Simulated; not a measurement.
# Ionisation potential and electron affinity of InTe (GaSe-type monolayer)

Wanted: ionisation potential and electron affinity of InTe (GaSe-type monolayer) from density functionals and G0W0.

Main program and level: unnamed code; density functionals and G0W0, plane waves, PAW, Coulomb interaction cut off across the vacuum.

Report form: the programs' logs are mostly left out.

## Step 1: Set-up

The cell holds 4 atoms: 2 In and 2 Te. Cell: a = 4.388 Å, b = 4.388 Å, c = 34.400 Å, α = 90.0°, β = 90.0°, γ = 120.0°. Vacuum lies along c.

Coordinates:

```cif
data_structure
_symmetry_space_group_name_H-M 'P 1'
_symmetry_Int_Tables_number 1
_cell_length_a 4.3876
_cell_length_b 4.3876
_cell_length_c 34.4000
_cell_angle_alpha 90.000
_cell_angle_beta 90.000
_cell_angle_gamma 120.000
_cell_volume 573.52
loop_
_atom_site_label
_atom_site_type_symbol
_atom_site_fract_x
_atom_site_fract_y
_atom_site_fract_z
_atom_site_occupancy
In1 In 0.33333 0.66667 0.54102 1
In2 In 0.33333 0.66667 0.45898 1
Te3 Te 0.66667 0.33333 0.58115 1
Te4 Te 0.66667 0.33333 0.41885 1
```

The structure was relaxed with PBE. The runs that relaxed it are not among those shown. Spin-orbit coupling is left out unless a step names it. The Coulomb interaction is cut off across the vacuum.

## Step 2: PBE, 6×6×1 mesh

Levels along a band path, at the cheap level, show where the edges lie and whether the meshes to come will hold them.

This step: DFT, PBE, plane waves, PAW; PAW set soft_1.

Input file input.yaml:

```yaml
crystal:
  lattice:
    - [4.387624837, 0.0, 0.0]
    - [-2.1938124185, 3.7997945711, 0.0]
    - [0.0, 0.0, 34.4]
  atoms:
    - { symbol: In, position: [0.3333333333, 0.6666666667, 0.541019175] }
    - { symbol: In, position: [0.3333333333, 0.6666666667, 0.458980825] }
    - { symbol: Te, position: [0.6666666667, 0.3333333333, 0.5811509053] }
    - { symbol: Te, position: [0.6666666667, 0.3333333333, 0.4188490947] }
  periodic: [true, true, false]
kpoints:
  mp_grid: { grid: [6, 6, 1] }
  band_path:
    path:
      - [0, 0, 0]
      - [0.5, 0, 0]
      - [0.3333333333333, 0.3333333333333, 0]
      - [0, 0, 0]
    npoints: 10
hamiltonian:
  xc: pbe
  pseudopotentials: { kind: paw, paw: { folder: soft_1 } }
scf:
  occupations: { method: fermi_dirac, width: 0.02 }
  n_extra_bands: 5
output:
  eigenvalues: true
  forces: true
  stress: true
  write_density: true
  write_potential: true
  elf: true
  volumetric_format: npy
```

Started as:

```sh
dft run input.yaml --threads 3 --pin off --max-ram 92160MiB --backend cuda --events-out ev --progress --plain --runs-dir out --devices 1 --max-vram 13GiB
```

Run time: 13 s. Hardware: 1 × NVIDIA H100 80GB HBM3 (shared by 6 runs) with 3 threads of AMD EPYC 7R13 (Zen 3), shared host; peak memory 1.1 GiB; 7.7 s of CPU time.

Numbers from this step:

- filled bands: 29
- gap: 1.325 eV
- valence top at: k = (0.067, 0.067, 0.000)
- conduction bottom at: Γ
- least direct gap: 1.379 eV
- cell height: 34.4 Å
- thickness between outer atoms: 5.583 Å
- ionisation potential (top face): 5.403 eV
- electron affinity (top face): 4.077 eV

The gap is indirect, with the least direct gap 0.05 eV higher.

Planar mean of the electrostatic potential energy against height above the sheet's middle:

```tsv
height above the sheet's middle (Å)	planar mean of the electrostatic potential energy (eV)
-7	-4.0e-4
-6	-0.00653
-5	-0.0993
-4	-1.56
-3	-8.05
-2	-11.2
-1	-8.52
0	-2.21
1	-8.52
2	-11.2
3	-8.05
4	-1.56
5	-0.0993
6	-0.00653
7	-4.0e-4
```

## Step 3: HSE06, 6×6×1 mesh

HSE06 mixes in a quarter of exact exchange at short range. Exchange couples all pairs of k points, which makes a full band path dear, so levels are read on the mesh and at chosen points.

This step: DFT, HSE06, plane waves, PAW; PAW set soft_1.

Input file input.yaml:

```yaml
crystal:
  lattice:
    - [4.387624837, 0.0, 0.0]
    - [-2.1938124185, 3.7997945711, 0.0]
    - [0.0, 0.0, 34.4]
  atoms:
    - { symbol: In, position: [0.3333333333, 0.6666666667, 0.541019175] }
    - { symbol: In, position: [0.3333333333, 0.6666666667, 0.458980825] }
    - { symbol: Te, position: [0.6666666667, 0.3333333333, 0.5811509053] }
    - { symbol: Te, position: [0.6666666667, 0.3333333333, 0.4188490947] }
  periodic: [true, true, false]
kpoints:
  mp_grid: { grid: [6, 6, 1] }
  band_path:
    path:
      - [0.0, 0.0, 0.0]
      - [0.5, 0.0, 0.0]
      - [0.3333333333, 0.3333333333, 0.0]
      - [0.0666666667, 0.0666666667, 0.0]
    npoints: 1
hamiltonian:
  xc: hse06
  pseudopotentials: { kind: paw, paw: { folder: soft_1 } }
scf:
  occupations: { method: fixed }
  n_extra_bands: 5
  convergence: { dr2_threshold: 1.0e-10 }
output:
  eigenvalues: true
```

The job ended after 39 s (1 × NVIDIA H100 80GB HBM3 (shared by 6 runs) with 3 threads; peak memory 1.7 GiB).

This step gave:

| Item | Value |
| --- | --- |
| gap | 1.992 eV |
| valence top at | k = (0.067, 0.067, 0.000) |
| conduction bottom at | Γ |
| least direct gap | 2.031 eV |
| cell height | 34.4 Å |
| thickness between outer atoms | 5.583 Å |
| ionisation potential (top face) | 5.866 eV |
| electron affinity (top face) | 3.874 eV |
| exact-exchange fraction | 0.25 |

The gap stands +0.67 eV against PBE.

## Step 4: PBE0, 6×6×1 mesh

PBE0 keeps its quarter of exact exchange at all distances, which suits crystals with ε∞ near 4 best.

This step: DFT, PBE0, plane waves, PAW; PAW set soft_1.

Edit input.yaml of step 3 so:

```diff
@@ -21,3 +21,3 @@
 hamiltonian:
-  xc: hse06
+  xc: pbe0
   pseudopotentials: { kind: paw, paw: { folder: soft_1 } }
@@ -26,4 +26,7 @@
   n_extra_bands: 5
-  convergence: { dr2_threshold: 1.0e-10 }
 output:
   eigenvalues: true
+  write_density: true
+  write_potential: true
+  elf: true
+  volumetric_format: npy
```

Run time: 35 s. Hardware: 1 × NVIDIA H100 80GB HBM3 (shared by 6 runs) with 3 threads; peak memory 1.8 GiB; 51 s of CPU time.

This step gave:

* gap: 2.620 eV
* valence top at: k = (0.067, 0.067, 0.000)
* conduction bottom at: Γ
* least direct gap: 2.661 eV
* ionisation potential (top face): 6.203 eV
* electron affinity (top face): 3.583 eV

The gap stands +1.29 eV against PBE.

## Step 5: G0W0@PBE, 275 bands, 6×6×1 mesh

G0W0 replaces the xc potential by the self-energy, built once from these orbitals. Only a window of levels is corrected, while the sums run over the empty bands that the input names. This step takes PAW set soft_1 files.

This step: G0W0 on PBE, plane waves, PAW; PAW set soft_1.

Input file input.yaml:

```yaml
crystal:
  lattice:
    - [4.387624837, 0.0, 0.0]
    - [-2.1938124185, 3.7997945711, 0.0]
    - [0.0, 0.0, 34.4]
  atoms:
    - { symbol: In, position: [0.3333333333, 0.6666666667, 0.541019175] }
    - { symbol: In, position: [0.3333333333, 0.6666666667, 0.458980825] }
    - { symbol: Te, position: [0.6666666667, 0.3333333333, 0.5811509053] }
    - { symbol: Te, position: [0.6666666667, 0.3333333333, 0.4188490947] }
  periodic: [true, true, false]
kpoints:
  mp_grid: { grid: [6, 6, 1] }
hamiltonian:
  xc: pbe
  pseudopotentials: { kind: paw, paw: { folder: soft_1 } }
scf:
  occupations: { method: fixed }
gw:
  n_empty_bands: 246
  ecut_chi: 33.0
  qp_bands: [v2, c2]
  qp_kpoints: band_edges
  screening: { model: contour_deformation }
```

Wall time 23 s (1 × NVIDIA H100 80GB HBM3 (shared by 6 runs) with 3 threads); peak memory 1.6 GiB.

Numbers from this step:

```
bands summed                                 : 275
plane waves in the screening matrix          : 237
G0W0 gap on the mesh                         : 2.387 eV
k of the valence top                         : 0, 0.1667, 0
k of the conduction bottom                   : 0, 0, 0
starting gap on the mesh                     : 1.356 eV
least direct G0W0 gap on the computed points : 2.428 eV
```

The gap on the mesh goes from 1.36 eV to 2.39 eV, a correction of +1.03 eV. Between the two edge states, bare exchange in place of the xc potential would open the gap by 4.81 eV, and correlation takes back 3.78 eV. The start differs from the 1.33 eV found before because this mesh misses an edge.

## Step 6: G0W0@PBE, 727 bands, 6×6×1 mesh

Bands and screening cutoff are moved together, since each hides the error of the other.

Edit input.yaml of step 5 so:

```diff
@@ -19,4 +19,4 @@
 gw:
-  n_empty_bands: 246
-  ecut_chi: 33.0
+  n_empty_bands: 698
+  ecut_chi: 66.0
   qp_bands: [v2, c2]
```

The job ended after 50 s (1 × NVIDIA H100 80GB HBM3 (shared by 6 runs) with 3 threads; peak memory 2.8 GiB).

This step gave:

```
bands summed                                 : 727
plane waves in the screening matrix          : 651
G0W0 gap on the mesh                         : 2.381 eV
k of the valence top                         : 0, 0.1667, 0
k of the conduction bottom                   : 0, 0, 0
starting gap on the mesh                     : 1.356 eV
least direct G0W0 gap on the computed points : 2.403 eV
```

Against the run with 6×6×1 mesh, 246 empty bands, screening to 33 eV, PAW set soft_1 files, the gap moves by −0.006 eV.

## Step 7: G0W0@PBE, 1531 bands, 6×6×1 mesh

Edit input.yaml of step 6 so:

```diff
@@ -18,5 +18,6 @@
   occupations: { method: fixed }
+  convergence: { dr2_threshold: 1.0e-10 }
 gw:
-  n_empty_bands: 698
-  ecut_chi: 66.0
+  n_empty_bands: 1502
+  ecut_chi: 110.0
   qp_bands: [v2, c2]
```

Wall time 91 s (1 × NVIDIA H100 80GB HBM3 (shared by 6 runs) with 3 threads); peak memory 6.1 GiB; 2.1 min of CPU time.

This step gave:

```yaml
bands_summed: 1531
plane_waves_in_the_screening_matrix: 1523
g0w0_gap_on_the_mesh: 2.360 eV
k_of_the_valence_top: 0, 0.1667, 0
k_of_the_conduction_bottom: 0, 0, 0
starting_gap_on_the_mesh: 1.356 eV
least_direct_g0w0_gap_on_the_computed_points: 2.377 eV
```

Against the run with 6×6×1 mesh, 698 empty bands, screening to 66 eV, PAW set soft_1 files, the gap moves by −0.02 eV.

## Step 8: G0W0@PBE, 2789 bands, 6×6×1 mesh

Edit input.yaml of step 7 so:

```diff
@@ -18,6 +18,5 @@
   occupations: { method: fixed }
-  convergence: { dr2_threshold: 1.0e-10 }
 gw:
-  n_empty_bands: 1502
-  ecut_chi: 110.0
+  n_empty_bands: 2760
+  ecut_chi: 165.0
   qp_bands: [v2, c2]
```

The job ended after 6.3 min (1 × NVIDIA H100 80GB HBM3 (shared by 6 runs) with 3 threads; peak memory 14 GiB).

Numbers from this step:

```yaml
bands_summed: 2789
plane_waves_in_the_screening_matrix: 2755
g0w0_gap_on_the_mesh: 2.319 eV
k_of_the_valence_top: 0, 0.1667, 0
k_of_the_conduction_bottom: 0, 0, 0
starting_gap_on_the_mesh: 1.356 eV
least_direct_g0w0_gap_on_the_computed_points: 2.335 eV
```

Against the run with 6×6×1 mesh, 1502 empty bands, screening to 110 eV, PAW set soft_1 files, the gap moves by −0.04 eV.

## Step 9: Edges on one scale

Energies in eV below the vacuum level of the top face. Times are wall times on 1 × NVIDIA H100 80GB HBM3 (shared by 6 runs) with 3 threads of AMD EPYC 7R13 (Zen 3), shared host, good to a factor of about two.

```tsv
level	mesh	ionisation potential	electron affinity	difference	time
PBE	6×6×1	5.40	4.08	1.33	13 s
HSE06	6×6×1	5.87	3.87	1.99	39 s
PBE0	6×6×1	6.20	3.58	2.62	35 s
G0W0@PBE, 275 bands	6×6×1	5.70	3.31	2.39	23 s
G0W0@PBE, 727 bands	6×6×1	6.01	3.63	2.38	50 s
G0W0@PBE, 1531 bands	6×6×1	6.18	3.82	2.36	91 s
G0W0@PBE, 2789 bands	6×6×1	6.27	3.95	2.32	6.3 min
```

## Step 10: Summary of results

```yaml
pbe: IP 5.40 eV, EA 4.08 eV
hse06: IP 5.87 eV, EA 3.87 eV
pbe0: IP 6.20 eV, EA 3.58 eV
g0w0_pbe_2789_bands_short_of_the_band_limit: IP 6.27 eV, EA 3.95 eV
estimated_g0w0_limit: IP 6.38 eV, EA 4.11 eV
known_limits: not at the basis limit; coarse mesh for a sheet; no spin-orbit coupling
```

In words: From 275 to 2789 bands the ionisation potential grows by +0.57 eV while the gap changes by −0.07 eV. A line in one over the bands estimates limits of 6.38 eV and 4.11 eV; the pair below gives 6.34 eV for the first. The 6×6×1 mesh misses a band edge: over a band path and the mesh of a run apart the PBE gap is 1.33 eV, so the G0W0 gap over the zone may lie about 0.03 eV below its value on the mesh. Absolute G0W0 levels, the valence edge above all, usually converge more slowly with bands than the gap, and all values hold for this one mesh. The mesh in the plane is coarse for a sheet; gap and any exciton binding can still move on denser ones. The many-body steps are scalar-relativistic: spin-orbit coupling is not in them.

[Paths, hosts, dates, memory and timing lines, banners, echoed tables and standing remarks are left out of the program output.]

[Logs are printed without paths, hosts, clocks, repeated set-up lines and the standing remarks that a program may print on its own settings, such as how far it seeks lower states.]

[Runs of the session that timed out or met a known fault of the program may be left out.]

[Cells called generated may have been cut or substituted from an entry of the Crystallography Open Database or the Materials Project.]

[Hosts, paths, dates, database ids (printed as entryN), source tags and the programs' standing remarks are cut or masked in the printed files.]
